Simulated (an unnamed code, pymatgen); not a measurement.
# What cell gives these lines?

Radiation: Ag Kα (mean) X-rays, λ = 0.560885 Å. One phase. It contains Cd and Cu.

The pattern is calculated, not measured: kinematic powder X-ray diffraction, neutral independent atoms without anomalous dispersion, Lorentz-polarisation factor of an unpolarised beam without monochromator (pymatgen; isotropic B of 0.38 Å² (Cd) and 0.33 Å² (Cu)). Listed are all lines between 2° and 35°.

| 2θ (°) | d (Å) | I |
| --- | --- | --- |
| 8.272 | 3.8885 | 2.8 |
| 9.554 | 3.3675 | 1.5 |
| 13.527 | 2.3812 | 100.0 |
| 15.876 | 2.0307 | 1.5 |
| 16.587 | 1.9442 | 0.5 |
| 19.176 | 1.6838 | 17.9 |
| 20.915 | 1.5451 | 0.7 |
| 21.464 | 1.5060 | 0.6 |
| 23.541 | 1.3748 | 36.4 |
| 24.991 | 1.2962 | 0.5 |
| 27.248 | 1.1906 | 10.9 |
| 28.522 | 1.1384 | 0.5 |
| 28.936 | 1.1225 | 0.3 |
| 30.538 | 1.0649 | 14.4 |
| 31.692 | 1.0271 | 0.2 |
| 32.068 | 1.0153 | 0.2 |
| 33.535 | 0.9721 | 3.4 |
| 34.599 | 0.9431 | 0.3 |
| 34.947 | 0.9340 | 0.1 |

Find the lattice, the cell and the symmetry.

Take 1/d² = (2 sin θ/λ)² for each line. The values are whole multiples N of one number, 0.022046 Å⁻², so the metric is cubic with N = h² + k² + l².

| 2θ (°) | 1/d² (Å⁻²) | N | hkl | a = d√N (Å) |
| --- | --- | --- | --- | --- |
| 8.272 | 0.06614 | 3 | 111 | 6.7348 |
| 9.554 | 0.08818 | 4 | 200 | 6.7351 |
| 13.527 | 0.17636 | 8 | 220 | 6.7352 |
| 15.876 | 0.24250 | 11 | 311 | 6.7351 |
| 16.587 | 0.26455 | 12 | 222 | 6.7350 |
| 19.176 | 0.35275 | 16 | 400 | 6.7348 |
| 20.915 | 0.41889 | 19 | 331 | 6.7349 |
| 21.464 | 0.44090 | 20 | 420 | 6.7351 |
| 23.541 | 0.52910 | 24 | 422 | 6.7350 |
| 24.991 | 0.59522 | 27 | 511, 333 | 6.7351 |
| 27.248 | 0.70547 | 32 | 440 | 6.7350 |
| 28.522 | 0.77158 | 35 | 531 | 6.7351 |
| 28.936 | 0.79366 | 36 | 442, 600 | 6.7350 |
| 30.538 | 0.88183 | 40 | 620 | 6.7350 |
| 31.692 | 0.94799 | 43 | 533 | 6.7349 |
| 32.068 | 0.97003 | 44 | 622 | 6.7349 |
| 33.535 | 1.05821 | 48 | 444 | 6.7350 |
| 34.599 | 1.12434 | 51 | 551, 711 | 6.7350 |
| 34.947 | 1.14636 | 52 | 640 | 6.7351 |

Cell: a = 6.7350 Å; volume 305.5 Å³.

All indices obey h, k, l all odd or all even, so the lattice is face-centred (F). The space group sets no further condition on zones or rows. Absences alone leave F23, Fm-3, F432, F-43m and Fm-3m; intensities must choose among them.

The lines alone don't give the cell's content. In the model, 4 formula units of Cd3Cu fill the cell, 19.1 Å³ a site, density 8.71 g/cm³.

The pattern was computed from this structure, Cd3Cu, Fm-3m (no. 225):

```csv
site,atom,x,y,z
4b,Cd,1/2,0,0
8c,Cd,1/4,1/4,3/4
4a,Cu,0,0,0
```

A made-up structure: cell and coordinates come from a PBE relaxation of a made-up starting structure.

Wall times of the underlying runs (Cd3Cu), all on 4 threads of Arm Neoverse V2, shared host:

| program | run | level | atoms | k-mesh | cutoff | wall time |
| --- | --- | --- | --- | --- | --- | --- |
| pymatgen | X-ray powder pattern | – | – | – | – | 1.2 s |
| unnamed code | cell relaxation | PBE, spin-polarised | 4 | 7×7×7 | 420 eV | 7.3 s |

[Logs are printed without paths, hosts, clocks, repeated set-up lines and the standing remarks that a program may print on its own settings, such as how far it seeks lower states.]

[A formula made up here can match a known compound.]
